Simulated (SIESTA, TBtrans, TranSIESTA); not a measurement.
# Transport through 7 atomic layers of ZnS(001), S-terminated, between Pd(100) leads (relaxed at zero bias, lead layers held), part 2 of 3

Which level of theory is enough for the transmission of 7 atomic layers of ZnS(001), S-terminated, between Pd(100) leads (relaxed at zero bias, lead layers held)? The current runs along the third cell vector; the first and last atoms are layers of the leads.

SIESTA 5.4.2, TranSIESTA 5.4.2 and TBtrans 5.4.2; PBE, numerical atomic orbitals (DZP), PseudoDojo norm-conserving files converted to PSML; other levels are named step by step (the session's first sound run).

So far. Step 4 (The junction at zero bias): The cycle met its tolerances with 265 electrons missing, so this case is not a sound solution and its transmission is not used. The charge balance is the check that shows it. Step 5 (The junction at zero bias, case periodic cell): Counted from each run's Fermi level, the end layer's on-site energies lie 0.0061 eV from those of the bulk electrode, a small step on average.

In doubt: a PseudoDojo file used here is known to give poor structures and forces (steps 6, 7, 8, 11, 12), which bears on pressures, cells, forces and phonons.

## Step 6: Transmission at zero bias

This step: PBE, numerical atomic orbitals (DZP), PseudoDojo norm-conserving files converted to PSML; Hamiltonian of the periodic cell between leads' self-energies (TBtrans 5.4.2).

With the Hamiltonian fixed, the transmission follows on an energy grid along the real axis; no further self-consistency is needed.

The input, TBT.fdf:

```
TS.Voltage 0 eV
TBT.HS DEV.TSHS
%block TBT.k
  14 0 0 0.0
  0 14 0 0.0
  0 0 1 0.0
%endblock TBT.k
%block TBT.Contour.line
  from -0.62 eV to 0.62 eV
  delta 0.04 eV
  method mid-rule
%endblock TBT.Contour.line
TBT.T.Bulk true
TBT.DOS.Gf true
TBT.T.Eig 0
TBT.Elecs.Eta 0.0001 eV
%include DEV.fdf
```

Command:

```
> OMP_NUM_THREADS=1 mpirun -n 4 tbtrans TBT.fdf > periodic.tbt0.out
```

Wall time 5 min (4 MPI ranks of Arm Neoverse V1, shared host); peak memory 0.23 GiB.

This step gave:

```
transmission at the Fermi level : 0.07375
open channels of the lead       : 3.163
conductance                     : 0.06785 G₀
conductance per area            : 3.39e13 S/m²
```

One spin. The transmission by energy, zero at the Fermi level:

energy (eV), transmission and a bar from the least value:
```
   -0.600     0.0174 ##
   -0.560     0.0177 ##
   -0.520     0.0187 ##
   -0.480     0.0179 ##
   -0.440     0.0199 ###
   -0.400     0.0216 ####
   -0.360     0.0223 ####
   -0.320     0.0236 #####
   -0.280     0.0241 #####
   -0.240     0.0302 ########
   -0.200     0.0447 ##############
   -0.160     0.0555 ###################
   -0.120     0.0511 #################
   -0.080     0.0627 #######################
   -0.040     0.0783 ##############################
    0.000     0.0737 ############################
    0.040     0.0643 ########################
    0.080     0.0414 #############
    0.120     0.0315 ########
    0.160     0.0465 ###############
    0.200     0.0435 ##############
    0.240     0.0414 #############
    0.280     0.0507 #################
    0.320     0.0251 #####
    0.360     0.0318 ########
    0.400     0.0313 ########
    0.440     0.0197 ###
    0.480     0.0186 ##
    0.520     0.0157 #
    0.560     0.0146 
    0.600     0.0139
```

At the mean Fermi level; k in fractions of b1, b2. Transmission by k, the first 40 of 100 rows:

```
      k1       k2    weight         t
 -0.4286        0    0.0102  0.007677
 -0.3571        0    0.0102  0.006808
 -0.2857        0    0.0102  0.003623
 -0.2143        0    0.0102    0.2721
 -0.1429        0    0.0102    0.2775
-0.07143        0    0.0102    0.2819
       0        0  0.005102    0.2234
     0.5        0  0.005102  0.007536
 -0.4286  0.07143    0.0102   0.01647
 -0.3571  0.07143    0.0102   0.01234
 -0.2857  0.07143    0.0102  0.004742
 -0.2143  0.07143    0.0102     0.124
 -0.1429  0.07143    0.0102    0.7267
-0.07143  0.07143    0.0102    0.2925
       0  0.07143    0.0102    0.2698
 0.07143  0.07143    0.0102    0.2925
  0.1429  0.07143    0.0102    0.7267
  0.2143  0.07143    0.0102     0.124
  0.2857  0.07143    0.0102  0.004742
  0.3571  0.07143    0.0102   0.01234
  0.4286  0.07143    0.0102   0.01647
     0.5  0.07143    0.0102   0.01709
 -0.4286   0.1429    0.0102  0.004805
 -0.3571   0.1429    0.0102  0.004471
 -0.2857   0.1429    0.0102   0.01748
 -0.2143   0.1429    0.0102   0.03942
 -0.1429   0.1429    0.0102    0.4422
-0.07143   0.1429    0.0102    0.4652
       0   0.1429    0.0102    0.3126
 0.07143   0.1429    0.0102    0.4652
  0.1429   0.1429    0.0102    0.4422
  0.2143   0.1429    0.0102   0.03942
  0.2857   0.1429    0.0102   0.01748
  0.3571   0.1429    0.0102  0.004471
  0.4286   0.1429    0.0102  0.004805
     0.5   0.1429    0.0102  0.009548
 -0.4286   0.2143    0.0102   0.02332
 -0.3571   0.2143    0.0102   7.30e-4
 -0.2857   0.2143    0.0102    0.0139
 -0.2143   0.2143    0.0102    0.0264
```

Mulliken DOS an atom, one spin over height of the atomic layer and energy from the Fermi level.

Ten even steps from '0' (0.01 states/eV) to '9' (2.93 states/eV), each cell a mean:
```
100000000000
200000000000
100000001000
100000000000
100000000000
100000000000
110000000100
210000001111
311000001112
511000001122
521000001234
621000001334
831000001345
930000000346
930000000345
920000000244
920000000244
920000000233
920000000233
920000000234
820000000232
820000000232
```
Columns: height of the atomic layer (Å) from 8.87 to 25.9 (not evenly spaced); rows upwards: energy from the Fermi level (eV) from -0.6 to 0.6.

One spin. Open channels of the lead against energy, zero at the Fermi level:

energy (eV), open channels of the lead and a bar from the least value:
```
   -0.600       4.65 ############################
   -0.560       4.42 ##########################
   -0.520       4.45 ##########################
   -0.480       4.57 ###########################
   -0.440       4.55 ###########################
   -0.400       4.77 #############################
   -0.360       4.65 ############################
   -0.320       4.73 ############################
   -0.280       4.79 #############################
   -0.240       4.61 ###########################
   -0.200       4.65 ############################
   -0.160       4.95 ##############################
   -0.120       4.61 ###########################
   -0.080       4.26 ########################
   -0.040       3.65 ####################
    0.000       3.16 ################
    0.040       2.69 ############
    0.080       2.27 #########
    0.120       1.98 ######
    0.160       1.98 ######
    0.200       1.68 ####
    0.240       1.47 ##
    0.280       1.19 
    0.320       1.19 
    0.360       1.19 
    0.400       1.23 
    0.440       1.31 #
    0.480       1.31 #
    0.520       1.31 #
    0.560       1.29 #
    0.600       1.29 #
```

One spin; device region. Table of density of states, device by energy, zero at the Fermi level; read off at these points:

energy (eV), density of states, device (states/eV) and a bar from the least value:
```
   -0.600       11.8 ###################
   -0.560       11.3 ##################
   -0.520       11.8 ###################
   -0.480       13.7 ######################
   -0.440       12.8 ####################
   -0.400       13.4 ######################
   -0.360       13.3 ######################
   -0.320       14.6 ########################
   -0.280       14.8 ########################
   -0.240       15.1 #########################
   -0.200       16.6 ############################
   -0.160       17.8 ##############################
   -0.120       15.7 ##########################
   -0.080       15.5 ##########################
   -0.040       13.7 ######################
    0.000       12.3 ####################
    0.040       11.5 ##################
    0.080        9.6 ###############
    0.120        7.0 ##########
    0.160        6.7 #########
    0.200        5.6 #######
    0.240        4.0 ####
    0.280        3.4 ###
    0.320        2.7 #
    0.360        2.6 #
    0.400        2.7 ##
    0.440        3.8 ####
    0.480        3.6 ###
    0.520        2.6 #
    0.560        2.9 ##
    0.600        1.9
```

The conductance is 0.0678 G0. The layers next to the electrodes carry up to 3.2 times the density of states of their neighbours, as a mean over the energy window, which a clean join to the bulk electrodes would not give, so these densities of states aren't the junction's own. In two junctions of this kind that were run again with their own Hamiltonian in the electrode layers, the excess vanished and the conductance moved by 4 and 5 % (one of them with a smaller broadening too); single k-points can move more. By hand: With G0 = 2e²/h = 77.48 µS, G = 0.0678 × 77.48 µS = 5.26 µS, a resistance of 190 kΩ a cell. Per area that is a resistance of 0.0295 Ω µm².

## Step 7: The junction at zero bias, case basis SZP, periodic cell

This step: PBE, numerical atomic orbitals (SZP), PseudoDojo norm-conserving files converted to PSML; periodic run of the junction (SIESTA 5.4.2).

Changed here: basis SZP, periodic cell. A smaller basis is cheaper as a rule and a larger one more complete; the conductance shows what that is worth. The electrode was run again at this level first.

The input, DEV.fdf:

```
SystemLabel DEV
NumberOfAtoms 33
NumberOfSpecies 3
%block ChemicalSpeciesLabel
  1 46 Pd
  2 16 S
  3 30 Zn
%endblock ChemicalSpeciesLabel
LatticeConstant 1.0 Ang
%block LatticeVectors
  3.940000 0.000000 0.000000
  0.000000 3.940000 0.000000
  0.000000 0.000000 34.793227
%endblock LatticeVectors
AtomicCoordinatesFormat Ang
%block AtomicCoordinatesAndAtomicSpecies
  0.000000 0.000000 0.985000 1
  1.970000 1.970000 0.985000 1
  1.970000 0.000000 2.955000 1
  0.000000 1.970000 2.955000 1
  0.000000 0.000000 4.925000 1
  1.970000 1.970000 4.925000 1
  1.970000 0.000000 6.895000 1
  0.000000 1.970000 6.895000 1
  0.000000 0.000000 8.897796 1
  1.970000 1.970000 8.836111 1
  1.970000 0.000000 10.799872 1
  0.000000 1.970000 10.954441 1
  0.000000 -0.000000 12.381833 2
  1.970000 0.000000 13.756028 3
  1.970000 1.970000 15.080767 2
  0.000000 1.970000 16.410933 3
  -0.000000 -0.000000 17.741808 2
  1.970000 -0.000000 19.065618 3
  1.970000 1.970000 20.442337 2
  1.970000 0.000000 22.023589 1
  -0.000000 1.970000 21.869547 1
  -0.000000 -0.000000 23.990026 1
  1.970000 1.970000 23.927693 1
  1.970000 -0.000000 25.924691 1
  0.000000 1.970000 25.931443 1
  0.000000 0.000000 27.898227 1
  1.970000 1.970000 27.898227 1
  1.970000 0.000000 29.868227 1
  0.000000 1.970000 29.868227 1
  0.000000 0.000000 31.838227 1
  1.970000 1.970000 31.838227 1
  1.970000 0.000000 33.808227 1
  0.000000 1.970000 33.808227 1
%endblock AtomicCoordinatesAndAtomicSpecies
XC.Functional GGA
XC.Authors PBE
PAO.BasisSize SZP
PAO.EnergyShift 0.01 Ry
PAO.SplitNorm 0.15
Mesh.Cutoff 300 Ry
ElectronicTemperature 300 K
Spin non-polarized
MaxSCFIterations 200
SCF.MustConverge true
SCF.DM.Tolerance 0.0001
SCF.H.Tolerance 0.001 eV
SCF.Mixer.Method Pulay
SCF.Mixer.Weight 0.05
SCF.Mixer.History 10
WriteMullikenPop 1
%block kgrid.MonkhorstPack
  8 0 0 0.0
  0 8 0 0.0
  0 0 2 0.0
%endblock kgrid.MonkhorstPack
%block TS.Elecs
  Left
  Right
%endblock TS.Elecs
%block TS.Elec.Left
  HS ELEC.TSHS
  DM-init bulk
  chemical-potential Left
  semi-inf-direction -A3
  electrode-position 1
  bulk true
  Eta 0.0001 eV
  Out-of-core true
  tbt.Out-of-core false
%endblock TS.Elec.Left
%block TS.Elec.Right
  HS ELEC.TSHS
  DM-init bulk
  chemical-potential Right
  semi-inf-direction +A3
  electrode-position end -1
  bulk true
  Eta 0.0001 eV
  Out-of-core true
  tbt.Out-of-core false
%endblock TS.Elec.Right
%block TS.ChemPots
  Left
  Right
%endblock TS.ChemPots
%block TS.ChemPot.Left
  mu V/2
  contour.eq
    begin
      C-Left
      T-Left
    end
%endblock TS.ChemPot.Left
%block TS.Contour.C-Left
  part circle
  from -150.0 eV + V/2 to -10 kT + V/2
  points 40
  method g-legendre
%endblock TS.Contour.C-Left
%block TS.Contour.T-Left
  part tail
  from prev to inf
  points 10
  method g-fermi
%endblock TS.Contour.T-Left
%block TS.ChemPot.Right
  mu -V/2
  contour.eq
    begin
      C-Right
      T-Right
    end
%endblock TS.ChemPot.Right
%block TS.Contour.C-Right
  part circle
  from -150.0 eV - V/2 to -10 kT - V/2
  points 40
  method g-legendre
%endblock TS.Contour.C-Right
%block TS.Contour.T-Right
  part tail
  from prev to inf
  points 10
  method g-fermi
%endblock TS.Contour.T-Right
TS.Elecs.Neglect.Principal true
TS.Contours.Eq.Pole 2.5 eV
%block TS.Contours.nEq
  neq
%endblock TS.Contours.nEq
%block TS.Contour.nEq.neq
  part line
  from -|V|/2 - 5 kT to |V|/2 + 5 kT
  delta 0.02 eV
  method mid-rule
%endblock TS.Contour.nEq.neq
Diag.ParallelOverK true
SaveElectrostaticPotential true
DM.UseSaveDM true
SolutionMethod diagon
TS.HS.Save true
```

Command:

```
> OMP_NUM_THREADS=1 mpirun -n 4 siesta DEV.fdf > szp.scf0.out
```

Elapsed: 6.4 min, on 4 MPI ranks; peak memory 1.3 GiB.

Counted from each run's Fermi level, the end layer's on-site energies lie 0.011 eV from those of the bulk electrode, a small step on average. The largest force on an atom between the electrode layers is 0.37 eV/Å.

## Step 8: T(E) at 0 V

This step: PBE, numerical atomic orbitals (SZP), PseudoDojo norm-conserving files converted to PSML; Hamiltonian of the periodic cell between leads' self-energies (TBtrans 5.4.2).

TBT.fdf is that of step 6.

Command:

```
> OMP_NUM_THREADS=1 mpirun -n 4 tbtrans TBT.fdf > szp.tbt0.out
```

It took 1.7 min on 4 MPI ranks; peak memory 0.21 GiB.

One spin. Transmission against energy, zero at the Fermi level:

```
energy (eV)  transmission
     -0.600       0.00834
     -0.560       0.00890
     -0.520        0.0109
     -0.480        0.0100
     -0.440       0.00933
     -0.400       0.00987
     -0.360       0.00953
     -0.320        0.0107
     -0.280        0.0109
     -0.240        0.0129
     -0.200        0.0190
     -0.160        0.0294
     -0.120        0.0294
     -0.080        0.0273
     -0.040        0.0479
      0.000        0.0359
      0.040        0.0318
      0.080        0.0205
      0.120        0.0286
      0.160        0.0176
      0.200        0.0141
      0.240        0.0181
      0.280        0.0201
      0.320        0.0285
      0.360        0.0140
      0.400       0.00812
      0.440       0.00684
      0.480       0.00554
      0.520       0.00387
      0.560       0.00321
      0.600       0.00283
```

The conductance is 0.0352 G0, 0.52 times that of the case periodic cell. Per area that is a resistance of 0.0569 Ω µm².

## Step 9: The junction at zero bias, case functional LDA, periodic cell

This step: LDA, numerical atomic orbitals (DZP), PseudoDojo norm-conserving files converted to PSML; periodic run of the junction (SIESTA 5.4.2).

Changed here: functional LDA, periodic cell. The functional moves the levels of the channel against the Fermi level. The electrode was run again at this level first.

DEV.fdf, as its differences from that of step 7:

```diff
@@ -50,5 +50,5 @@
 %endblock AtomicCoordinatesAndAtomicSpecies
-XC.Functional GGA
-XC.Authors PBE
-PAO.BasisSize SZP
+XC.Functional LDA
+XC.Authors PW92
+PAO.BasisSize DZP
 PAO.EnergyShift 0.01 Ry
```

Command:

```
> OMP_NUM_THREADS=1 mpirun -n 4 siesta DEV.fdf > lda.scf0.out
```

Run time: 16 min. Hardware: 4 MPI ranks; peak memory 1.5 GiB.

Counted from each run's Fermi level, the end layer's on-site energies lie 0.0060 eV from those of the bulk electrode, a small step on average. The largest force on an atom between the electrode layers is 0.43 eV/Å.

## Step 10: Transmission at zero bias

This step: LDA, numerical atomic orbitals (DZP), PseudoDojo norm-conserving files converted to PSML; Hamiltonian of the periodic cell between leads' self-energies (TBtrans 5.4.2).

TBT.fdf is that of step 8.

Command:

```
> OMP_NUM_THREADS=1 mpirun -n 4 tbtrans TBT.fdf > lda.tbt0.out
```

Elapsed: 5.1 min, on 4 MPI ranks; peak memory 0.23 GiB.

One spin. The transmission by energy, zero at the Fermi level:

```
energy (eV)  transmission
     -0.600        0.0219
     -0.560        0.0229
     -0.520        0.0223
     -0.480        0.0234
     -0.440        0.0256
     -0.400        0.0279
     -0.360        0.0290
     -0.320        0.0313
     -0.280        0.0324
     -0.240        0.0382
     -0.200        0.0511
     -0.160        0.0646
     -0.120        0.0633
     -0.080        0.0712
     -0.040        0.0895
      0.000        0.0900
      0.040        0.0736
      0.080        0.0563
      0.120        0.0352
      0.160        0.0547
      0.200        0.0476
      0.240        0.0468
      0.280        0.0534
      0.320        0.0297
      0.360        0.0373
      0.400        0.0418
      0.440        0.0237
      0.480        0.0234
      0.520        0.0204
      0.560        0.0196
      0.600        0.0184
```

The conductance is 0.0803 G0, 18 % over that of the case periodic cell. That is a thermal mean; T at the Fermi level itself gives 0.0900 G0, and T(E) is not smooth near it. The layers next to the electrodes carry up to 13 times the density of states of their neighbours, as a mean over the energy window, which a clean join to the bulk electrodes would not give, so these densities of states aren't the junction's own. In two junctions of this kind that were run again with their own Hamiltonian in the electrode layers, the excess vanished and the conductance moved by 4 and 5 % (one of them with a smaller broadening too); single k-points can move more. Per area that is a resistance of 0.0249 Ω µm².

## Step 11: Self-consistent junction, 0 V

This step: PBE, numerical atomic orbitals (DZP), PseudoDojo norm-conserving files converted to PSML; periodic run of the junction (SIESTA 5.4.2).

 The transverse mesh named in this case acts in the transmission step alone.

DEV.fdf, as its differences from that of step 9:

```diff
@@ -50,4 +50,4 @@
 %endblock AtomicCoordinatesAndAtomicSpecies
-XC.Functional LDA
-XC.Authors PW92
+XC.Functional GGA
+XC.Authors PBE
 PAO.BasisSize DZP
```

Command:

```
> OMP_NUM_THREADS=1 mpirun -n 4 siesta DEV.fdf > dense.scf0.out
```

Elapsed: 17 min, on 4 MPI ranks; peak memory 1.5 GiB.

Counted from each run's Fermi level, the end layer's on-site energies lie 0.0061 eV from those of the bulk electrode, a small step on average.

## Step 12: Transmission at zero bias

This step: PBE, numerical atomic orbitals (DZP), PseudoDojo norm-conserving files converted to PSML; Hamiltonian of the periodic cell between leads' self-energies (TBtrans 5.4.2).

TBT.fdf, as its differences from that of step 10:

```diff
@@ -3,4 +3,4 @@
 %block TBT.k
-  14 0 0 0.0
-  0 14 0 0.0
+  28 0 0 0.0
+  0 28 0 0.0
   0 0 1 0.0
```

Command:

```
> OMP_NUM_THREADS=1 mpirun -n 4 tbtrans TBT.fdf > dense.tbt0.out
```

Wall time 19 min (4 MPI ranks); peak memory 0.24 GiB.

(Continued in part 3 of 3.)

[Logs are printed without paths, hosts, clocks, repeated set-up lines and the standing remarks that a program may print on its own settings, such as how far it seeks lower states.]

[Hosts, paths, dates, database ids (printed as entryN), source tags and the programs' standing remarks are cut or masked in the printed files.]
